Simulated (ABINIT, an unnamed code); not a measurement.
# CeSnS3 (Pm-3m): zone-centre phonons, part 3 of 5

Which modes does CeSnS3 (Pm-3m) have at the zone centre?

ABINIT 10.8.3; DFT PBE, scalar-relativistic, plane waves, PseudoDojo norm-conserving, 4f in core pseudopotentials.

So far. Step 3 (Self-consistent run for the response): The cell stands at -0.22 GPa: the relaxation ran with a smoothed and higher cutoff, and the difference is a stress of the finite basis. Step 4 (Zone-centre response): The acoustic modes at Γ come out as far as 1.9 cm⁻¹ from zero, where they should vanish, a small numerical error. The lowest optical mode is imaginary, 135i cm⁻¹, an instability at this level and on this k mesh. The relaxed cell has a = 5.502 Å (conventional setting).

The structure was built from a prototype and need not be the compound's stable phase.

## (5) Modes with the sum rule

anaddb reads the merged derivatives and imposes the acoustic sum rule.

The input, anaddb.abi:

```
ddb_filepath "gamma_DDB"
output_file "anaddb.abo"
outdata_prefix "anaddb"
asr 1
chneut 1
enunit 2
eivec 1
nph1l 1
qph1l 0.0 0.0 0.0 1.0
```

The input, mrgddb.in:

```
gamma_DDB
merged
2
dfpt_gammao_DDB
gso_DDB
```

Launch:

```sh
$ mrgddb < mrgddb.in > mrgddb.log
$ OMP_NUM_THREADS=1 anaddb anaddb.abi > anaddb.log
```

anaddb.abo, the main output file:

```text
-outvars_anaddb: echo values of input variables ----------------------

 Miscellaneous information :
      enunit         2
       eivec         1
         asr         1
 First list of wavevector (reduced coord.) :
       nph1l         1
       qph1l
                     0.00000000E+00  0.00000000E+00  0.00000000E+00    1.000E+00

================================================================================

 read the DDB information and perform some checks

  ==== Info on the Cryst% object ====
 Real(R)+Recip(G) space primitive vectors, cartesian coordinates (Bohr,Bohr^-1):
 R(1)= 10.3971042  0.0000000  0.0000000  G(1)=  0.0961806  0.0000000  0.0000000
 R(2)=  0.0000000 10.3971042  0.0000000  G(2)=  0.0000000  0.0961806  0.0000000
 R(3)=  0.0000000  0.0000000 10.3971042  G(3)=  0.0000000  0.0000000  0.0961806
 Unit cell volume ucvol=  1.1239246E+03 bohr^3
 Angles (23,13,12)=  9.00000000E+01  9.00000000E+01  9.00000000E+01 degrees
 Time-reversal symmetry is present
 Reduced atomic positions [iatom, xred, symbol]:
    1)    0.0000000  0.0000000  0.0000000  Sn
    2)    0.5000000  0.5000000  0.5000000  Ce
    3)    0.5000000  0.5000000  0.0000000   S
    4)    0.5000000  0.0000000  0.5000000   S
    5)    0.0000000  0.5000000  0.5000000   S

 DDB file with 3 blocks has been read.

================================================================================

 Treat the first list of vectors

  Phonon wavevector (reduced coordinates) :  0.00000  0.00000  0.00000
 Phonon energies in Hartree :
  -6.164524E-04 -6.164524E-04 -6.164524E-04 -5.796704E-04 -5.796704E-04
  -5.796704E-04 -1.024146E-04 -1.024146E-04 -1.024146E-04  1.475286E-08
   1.490699E-08  1.536011E-08  1.490798E-03  1.490798E-03  1.490798E-03
 Phonon energies in meV     :
- -1.677452E+01 -1.677452E+01 -1.677452E+01 -1.577364E+01 -1.577364E+01
- -1.577364E+01 -2.786844E+00 -2.786844E+00 -2.786844E+00  4.014458E-04
-  4.056400E-04  4.179699E-04  4.056668E+01  4.056668E+01  4.056668E+01
 Phonon frequencies in cm-1    :
- -1.352957E+02 -1.352957E+02 -1.352957E+02 -1.272230E+02 -1.272230E+02
- -1.272230E+02 -2.247742E+01 -2.247742E+01 -2.247742E+01  3.237879E-03
-  3.271707E-03  3.371155E-03  3.271924E+02  3.271924E+02  3.271924E+02
 Phonon frequencies in Thz     :
- -4.056062E+00 -4.056062E+00 -4.056062E+00 -3.814048E+00 -3.814048E+00
- -3.814048E+00 -6.738560E-01 -6.738560E-01 -6.738560E-01  9.706916E-05
-  9.808331E-05  1.010647E-04  9.808980E+00  9.808980E+00  9.808980E+00
 Phonon energies in Kelvin  :
- -1.946603E+02 -1.946603E+02 -1.946603E+02 -1.830454E+02 -1.830454E+02
- -1.830454E+02 -3.233999E+01 -3.233999E+01 -3.233999E+01  4.658585E-03
-  4.707256E-03  4.850339E-03  4.707568E+02  4.707568E+02  4.707568E+02

 Eigendisplacements
 (will be given, for each mode : in cartesian coordinates
   for each atom the real part of the displacement vector,
   then the imaginary part of the displacement vector - absolute values smaller than 1.0d-7 are set to zero)
  Mode number    1   Energy   -6.164524E-04
 Attention : low frequency mode.
   (Could be unstable or acoustic mode)
-  1  0.00000000E+00  0.00000000E+00  1.26560851E-03
-     0.00000000E+00  0.00000000E+00  0.00000000E+00
-  2  0.00000000E+00  0.00000000E+00  5.84559162E-05
-     0.00000000E+00  0.00000000E+00  0.00000000E+00
-  3  0.00000000E+00  0.00000000E+00 -2.26910672E-04
-     0.00000000E+00  0.00000000E+00  0.00000000E+00
-  4  0.00000000E+00  0.00000000E+00 -2.35707452E-03
-     0.00000000E+00  0.00000000E+00  0.00000000E+00
-  5  0.00000000E+00  0.00000000E+00 -2.35707452E-03
-     0.00000000E+00  0.00000000E+00  0.00000000E+00
  Mode number    2   Energy   -6.164524E-04
 Attention : low frequency mode.
   (Could be unstable or acoustic mode)
-  1  0.00000000E+00 -1.26560851E-03  0.00000000E+00
-     0.00000000E+00  0.00000000E+00  0.00000000E+00
-  2  0.00000000E+00 -5.84559162E-05  0.00000000E+00
-     0.00000000E+00  0.00000000E+00  0.00000000E+00
-  3  0.00000000E+00  2.35707452E-03  0.00000000E+00
-     0.00000000E+00  0.00000000E+00  0.00000000E+00
-  4  0.00000000E+00  2.26910672E-04  0.00000000E+00
-     0.00000000E+00  0.00000000E+00  0.00000000E+00
-  5  0.00000000E+00  2.35707452E-03  0.00000000E+00
-     0.00000000E+00  0.00000000E+00  0.00000000E+00
  Mode number    3   Energy   -6.164524E-04
 Attention : low frequency mode.
   (Could be unstable or acoustic mode)
-  1  1.26560851E-03  0.00000000E+00  0.00000000E+00
-     0.00000000E+00  0.00000000E+00  0.00000000E+00
-  2  5.84559162E-05  0.00000000E+00  0.00000000E+00
-     0.00000000E+00  0.00000000E+00  0.00000000E+00
-  3 -2.35707452E-03  0.00000000E+00  0.00000000E+00
-     0.00000000E+00  0.00000000E+00  0.00000000E+00
-  4 -2.35707452E-03  0.00000000E+00  0.00000000E+00
-     0.00000000E+00  0.00000000E+00  0.00000000E+00
-  5 -2.26910672E-04  0.00000000E+00  0.00000000E+00
-     0.00000000E+00  0.00000000E+00  0.00000000E+00
  Mode number    4   Energy   -5.796704E-04
 Attention : low frequency mode.
   (Could be unstable or acoustic mode)
-  1  0.00000000E+00  0.00000000E+00  0.00000000E+00
-     0.00000000E+00  0.00000000E+00  0.00000000E+00
-  2  0.00000000E+00  0.00000000E+00  0.00000000E+00
-     0.00000000E+00  0.00000000E+00  0.00000000E+00
-  3  0.00000000E+00  0.00000000E+00  0.00000000E+00
-     0.00000000E+00  0.00000000E+00  0.00000000E+00
-  4  0.00000000E+00  0.00000000E+00  2.92470830E-03
-     0.00000000E+00  0.00000000E+00  0.00000000E+00
-  5  0.00000000E+00  0.00000000E+00 -2.92470830E-03
-     0.00000000E+00  0.00000000E+00  0.00000000E+00
  Mode number    5   Energy   -5.796704E-04
 Attention : low frequency mode.
   (Could be unstable or acoustic mode)
-  1  0.00000000E+00  0.00000000E+00  0.00000000E+00
-     0.00000000E+00  0.00000000E+00  0.00000000E+00
-  2  0.00000000E+00  0.00000000E+00  0.00000000E+00
-     0.00000000E+00  0.00000000E+00  0.00000000E+00
-  3  0.00000000E+00  2.92470830E-03  0.00000000E+00
-     0.00000000E+00  0.00000000E+00  0.00000000E+00
-  4  0.00000000E+00  0.00000000E+00  0.00000000E+00
-     0.00000000E+00  0.00000000E+00  0.00000000E+00
-  5  0.00000000E+00 -2.92470830E-03  0.00000000E+00
-     0.00000000E+00  0.00000000E+00  0.00000000E+00
  Mode number    6   Energy   -5.796704E-04
 Attention : low frequency mode.
   (Could be unstable or acoustic mode)
-  1  0.00000000E+00  0.00000000E+00  0.00000000E+00
-     0.00000000E+00  0.00000000E+00  0.00000000E+00
-  2  0.00000000E+00  0.00000000E+00  0.00000000E+00
-     0.00000000E+00  0.00000000E+00  0.00000000E+00
-  3  2.92470830E-03  0.00000000E+00  0.00000000E+00
-     0.00000000E+00  0.00000000E+00  0.00000000E+00
-  4 -2.92470830E-03  0.00000000E+00  0.00000000E+00
-     0.00000000E+00  0.00000000E+00  0.00000000E+00
-  5  0.00000000E+00  0.00000000E+00  0.00000000E+00
-     0.00000000E+00  0.00000000E+00  0.00000000E+00
  Mode number    7   Energy   -1.024146E-04
 Attention : low frequency mode.
   (Could be unstable or acoustic mode)
-  1  0.00000000E+00  0.00000000E+00  1.21407645E-03
-     0.00000000E+00  0.00000000E+00  0.00000000E+00
-  2  0.00000000E+00  0.00000000E+00 -1.34560336E-03
-     0.00000000E+00  0.00000000E+00  0.00000000E+00
-  3  0.00000000E+00  0.00000000E+00 -9.75305884E-04
-     0.00000000E+00  0.00000000E+00  0.00000000E+00
-  4  0.00000000E+00  0.00000000E+00  1.18069539E-03
-     0.00000000E+00  0.00000000E+00  0.00000000E+00
-  5  0.00000000E+00  0.00000000E+00  1.18069539E-03
-     0.00000000E+00  0.00000000E+00  0.00000000E+00
  Mode number    8   Energy   -1.024146E-04
 Attention : low frequency mode.
   (Could be unstable or acoustic mode)
-  1  0.00000000E+00  1.21407645E-03  0.00000000E+00
-     0.00000000E+00  0.00000000E+00  0.00000000E+00
-  2  0.00000000E+00 -1.34560336E-03  0.00000000E+00
-     0.00000000E+00  0.00000000E+00  0.00000000E+00
-  3  0.00000000E+00  1.18069539E-03  0.00000000E+00
-     0.00000000E+00  0.00000000E+00  0.00000000E+00
-  4  0.00000000E+00 -9.75305884E-04  0.00000000E+00
-     0.00000000E+00  0.00000000E+00  0.00000000E+00
-  5  0.00000000E+00  1.18069539E-03  0.00000000E+00
-     0.00000000E+00  0.00000000E+00  0.00000000E+00
  Mode number    9   Energy   -1.024146E-04
 Attention : low frequency mode.
   (Could be unstable or acoustic mode)
-  1  1.21407645E-03  0.00000000E+00  0.00000000E+00
-     0.00000000E+00  0.00000000E+00  0.00000000E+00
-  2 -1.34560336E-03  0.00000000E+00  0.00000000E+00
-     0.00000000E+00  0.00000000E+00  0.00000000E+00
-  3  1.18069539E-03  0.00000000E+00  0.00000000E+00
-     0.00000000E+00  0.00000000E+00  0.00000000E+00
-  4  1.18069539E-03  0.00000000E+00  0.00000000E+00
-     0.00000000E+00  0.00000000E+00  0.00000000E+00
-  5 -9.75305884E-04  0.00000000E+00  0.00000000E+00
-     0.00000000E+00  0.00000000E+00  0.00000000E+00
  Mode number   10   Energy    1.475286E-08
 Attention : low frequency mode.
   (Could be unstable or acoustic mode)
-  1  0.00000000E+00  0.00000000E+00 -1.24300243E-03
-     0.00000000E+00  0.00000000E+00  0.00000000E+00
-  2  0.00000000E+00  0.00000000E+00 -1.24315205E-03
-     0.00000000E+00  0.00000000E+00  0.00000000E+00
-  3  0.00000000E+00  0.00000000E+00 -1.24311801E-03
-     0.00000000E+00  0.00000000E+00  0.00000000E+00
-  4  0.00000000E+00  0.00000000E+00 -1.24293028E-03
-     0.00000000E+00  0.00000000E+00  0.00000000E+00
-  5  0.00000000E+00  0.00000000E+00 -1.24293028E-03
-     0.00000000E+00  0.00000000E+00  0.00000000E+00
  Mode number   11   Energy    1.490699E-08
 Attention : low frequency mode.
   (Could be unstable or acoustic mode)
-  1  0.00000000E+00 -1.24300243E-03  0.00000000E+00
-     0.00000000E+00  0.00000000E+00  0.00000000E+00
-  2  0.00000000E+00 -1.24315205E-03  0.00000000E+00
-     0.00000000E+00  0.00000000E+00  0.00000000E+00
-  3  0.00000000E+00 -1.24293028E-03  0.00000000E+00
-     0.00000000E+00  0.00000000E+00  0.00000000E+00
-  4  0.00000000E+00 -1.24311801E-03  0.00000000E+00
-     0.00000000E+00  0.00000000E+00  0.00000000E+00
-  5  0.00000000E+00 -1.24293028E-03  0.00000000E+00
-     0.00000000E+00  0.00000000E+00  0.00000000E+00
  Mode number   12   Energy    1.536011E-08
 Attention : low frequency mode.
   (Could be unstable or acoustic mode)
-  1  1.24300243E-03  0.00000000E+00  0.00000000E+00
-     0.00000000E+00  0.00000000E+00  0.00000000E+00
-  2  1.24315206E-03  0.00000000E+00  0.00000000E+00
-     0.00000000E+00  0.00000000E+00  0.00000000E+00
-  3  1.24293028E-03  0.00000000E+00  0.00000000E+00
-     0.00000000E+00  0.00000000E+00  0.00000000E+00
-  4  1.24293028E-03  0.00000000E+00  0.00000000E+00
-     0.00000000E+00  0.00000000E+00  0.00000000E+00
-  5  1.24311801E-03  0.00000000E+00  0.00000000E+00
-     0.00000000E+00  0.00000000E+00  0.00000000E+00
  Mode number   13   Energy    1.490798E-03
-  1  0.00000000E+00  0.00000000E+00  1.93731611E-05
-     0.00000000E+00  0.00000000E+00  0.00000000E+00
-  2  0.00000000E+00  0.00000000E+00  7.45465837E-04
-     0.00000000E+00  0.00000000E+00  0.00000000E+00
-  3  0.00000000E+00  0.00000000E+00 -3.81572861E-03
-     0.00000000E+00  0.00000000E+00  0.00000000E+00
-  4  0.00000000E+00  0.00000000E+00  2.43312698E-04
-     0.00000000E+00  0.00000000E+00  0.00000000E+00
-  5  0.00000000E+00  0.00000000E+00  2.43312698E-04
-     0.00000000E+00  0.00000000E+00  0.00000000E+00
  Mode number   14   Energy    1.490798E-03
-  1  0.00000000E+00  1.93731611E-05  0.00000000E+00
-     0.00000000E+00  0.00000000E+00  0.00000000E+00
-  2  0.00000000E+00  7.45465837E-04  0.00000000E+00
-     0.00000000E+00  0.00000000E+00  0.00000000E+00
-  3  0.00000000E+00  2.43312698E-04  0.00000000E+00
-     0.00000000E+00  0.00000000E+00  0.00000000E+00
-  4  0.00000000E+00 -3.81572861E-03  0.00000000E+00
-     0.00000000E+00  0.00000000E+00  0.00000000E+00
-  5  0.00000000E+00  2.43312698E-04  0.00000000E+00
-     0.00000000E+00  0.00000000E+00  0.00000000E+00
  Mode number   15   Energy    1.490798E-03
-  1  1.93731611E-05  0.00000000E+00  0.00000000E+00
-     0.00000000E+00  0.00000000E+00  0.00000000E+00
-  2  7.45465837E-04  0.00000000E+00  0.00000000E+00
-     0.00000000E+00  0.00000000E+00  0.00000000E+00
-  3  2.43312698E-04  0.00000000E+00  0.00000000E+00
-     0.00000000E+00  0.00000000E+00  0.00000000E+00
-  4  2.43312698E-04  0.00000000E+00  0.00000000E+00
-     0.00000000E+00  0.00000000E+00  0.00000000E+00
-  5 -3.81572861E-03  0.00000000E+00  0.00000000E+00
-     0.00000000E+00  0.00000000E+00  0.00000000E+00

 Analysis of degeneracies and characters (maximum tolerance=1.00E-06 a.u.)
 For each vibration mode, or group of modes if degenerate,
 the characters are given for each symmetry operation (see the list in the log file).
 Symmetry characters of vibration mode #   1
       degenerate with vibration modes #   2 to    3
  3.0 -3.0 -1.0  1.0 -1.0  1.0 -1.0  1.0  1.0 -1.0 -1.0  1.0  1.0 -1.0 -1.0  1.0
 -0.0  0.0 -0.0  0.0  0.0 -0.0  0.0 -0.0  1.0 -1.0 -1.0  1.0 -1.0  1.0  1.0 -1.0
 -0.0  0.0  0.0 -0.0  0.0 -0.0 -0.0  0.0  1.0 -1.0  1.0 -1.0 -1.0  1.0 -1.0  1.0
 Symmetry characters of vibration mode #   4
       degenerate with vibration modes #   5 to    6
  3.0 -3.0 -1.0  1.0 -1.0  1.0 -1.0  1.0 -1.0  1.0  1.0 -1.0 -1.0  1.0  1.0 -1.0
  0.0 -0.0 -0.0  0.0  0.0 -0.0  0.0 -0.0 -1.0  1.0  1.0 -1.0  1.0 -1.0 -1.0  1.0
  0.0 -0.0  0.0 -0.0  0.0 -0.0 -0.0  0.0 -1.0  1.0 -1.0  1.0  1.0 -1.0  1.0 -1.0
 Symmetry characters of vibration mode #   7
       degenerate with vibration modes #   8 to    9
  3.0 -3.0 -1.0  1.0 -1.0  1.0 -1.0  1.0  1.0 -1.0 -1.0  1.0  1.0 -1.0 -1.0  1.0
  0.0 -0.0  0.0 -0.0 -0.0  0.0 -0.0  0.0  1.0 -1.0 -1.0  1.0 -1.0  1.0  1.0 -1.0
  0.0 -0.0 -0.0  0.0 -0.0  0.0  0.0 -0.0  1.0 -1.0  1.0 -1.0 -1.0  1.0 -1.0  1.0
 Symmetry characters of vibration mode #  10
       degenerate with vibration modes #  11 to   12
  3.0 -3.0 -1.0  1.0 -1.0  1.0 -1.0  1.0  1.0 -1.0 -1.0  1.0  1.0 -1.0 -1.0  1.0
 -0.0  0.0 -0.0  0.0  0.0 -0.0  0.0 -0.0  1.0 -1.0 -1.0  1.0 -1.0  1.0  1.0 -1.0
 -0.0  0.0  0.0 -0.0  0.0 -0.0 -0.0  0.0  1.0 -1.0  1.0 -1.0 -1.0  1.0 -1.0  1.0
 Symmetry characters of vibration mode #  13
       degenerate with vibration modes #  14 to   15
  3.0 -3.0 -1.0  1.0 -1.0  1.0 -1.0  1.0  1.0 -1.0 -1.0  1.0  1.0 -1.0 -1.0  1.0
 -0.0  0.0 -0.0  0.0  0.0 -0.0  0.0 -0.0  1.0 -1.0 -1.0  1.0 -1.0  1.0  1.0 -1.0
 -0.0  0.0  0.0 -0.0  0.0 -0.0 -0.0  0.0  1.0 -1.0  1.0 -1.0 -1.0  1.0 -1.0  1.0
-
```

Numbers from this step:

- lowest optical zone-centre mode: -135.3 cm⁻¹

No LO-TO term; unit eigenvectors of the mass-weighted matrix, from anaddb's displacements. The modes at Γ (shares of kinetic energy by element, %) (negative means imaginary):

```tsv
mode	frequency (cm⁻¹)	symmetry	Sn %	Ce %	S %
1	-135.3	T1u	35	0	65
2	-135.3	T1u	35	0	65
3	-135.3	T1u	35	0	65
4	-127.2	T2u	0	0	100
5	-127.2	T2u	0	0	100
6	-127.2	T2u	0	0	100
7	-22.5	T1u	32	46	22
8	-22.5	T1u	32	46	22
9	-22.5	T1u	32	46	22
10	0.0	acoustic	33	39	27
11	0.0	acoustic	33	39	27
12	0.0	acoustic	33	39	27
13	327.2	T1u	0	14	86
14	327.2	T1u	0	14	86
15	327.2	T1u	0	14	86
```

Displacements in mode 1 (-135.3 cm⁻¹), the largest set to 1:
```
Sn1  0.00  0.00  0.54
Ce2  0.00  0.00  0.02
S3   0.00  0.00 -0.10
S4   0.00  0.00 -1.00
S5   0.00  0.00 -1.00
```

Displacements in mode 13 (327.2 cm⁻¹), the largest set to 1:
```
Sn1  0.00  0.00  0.01
Ce2  0.00  0.00  0.20
S3   0.00  0.00 -1.00
S4   0.00  0.00  0.06
S5   0.00  0.00  0.06
```

The rule moves no optical mode by more than 0.2 cm⁻¹.

(Part 3 of 5 ends here.)

[Host names and launcher messages were left out of these logs when they were recorded.]

[Logs are printed without paths, hosts, clocks, repeated set-up lines and the standing remarks that a program may print on its own settings, such as how far it seeks lower states.]

[Hosts, paths, dates, database ids (printed as entryN), source tags and the programs' standing remarks are cut or masked in the printed files.]
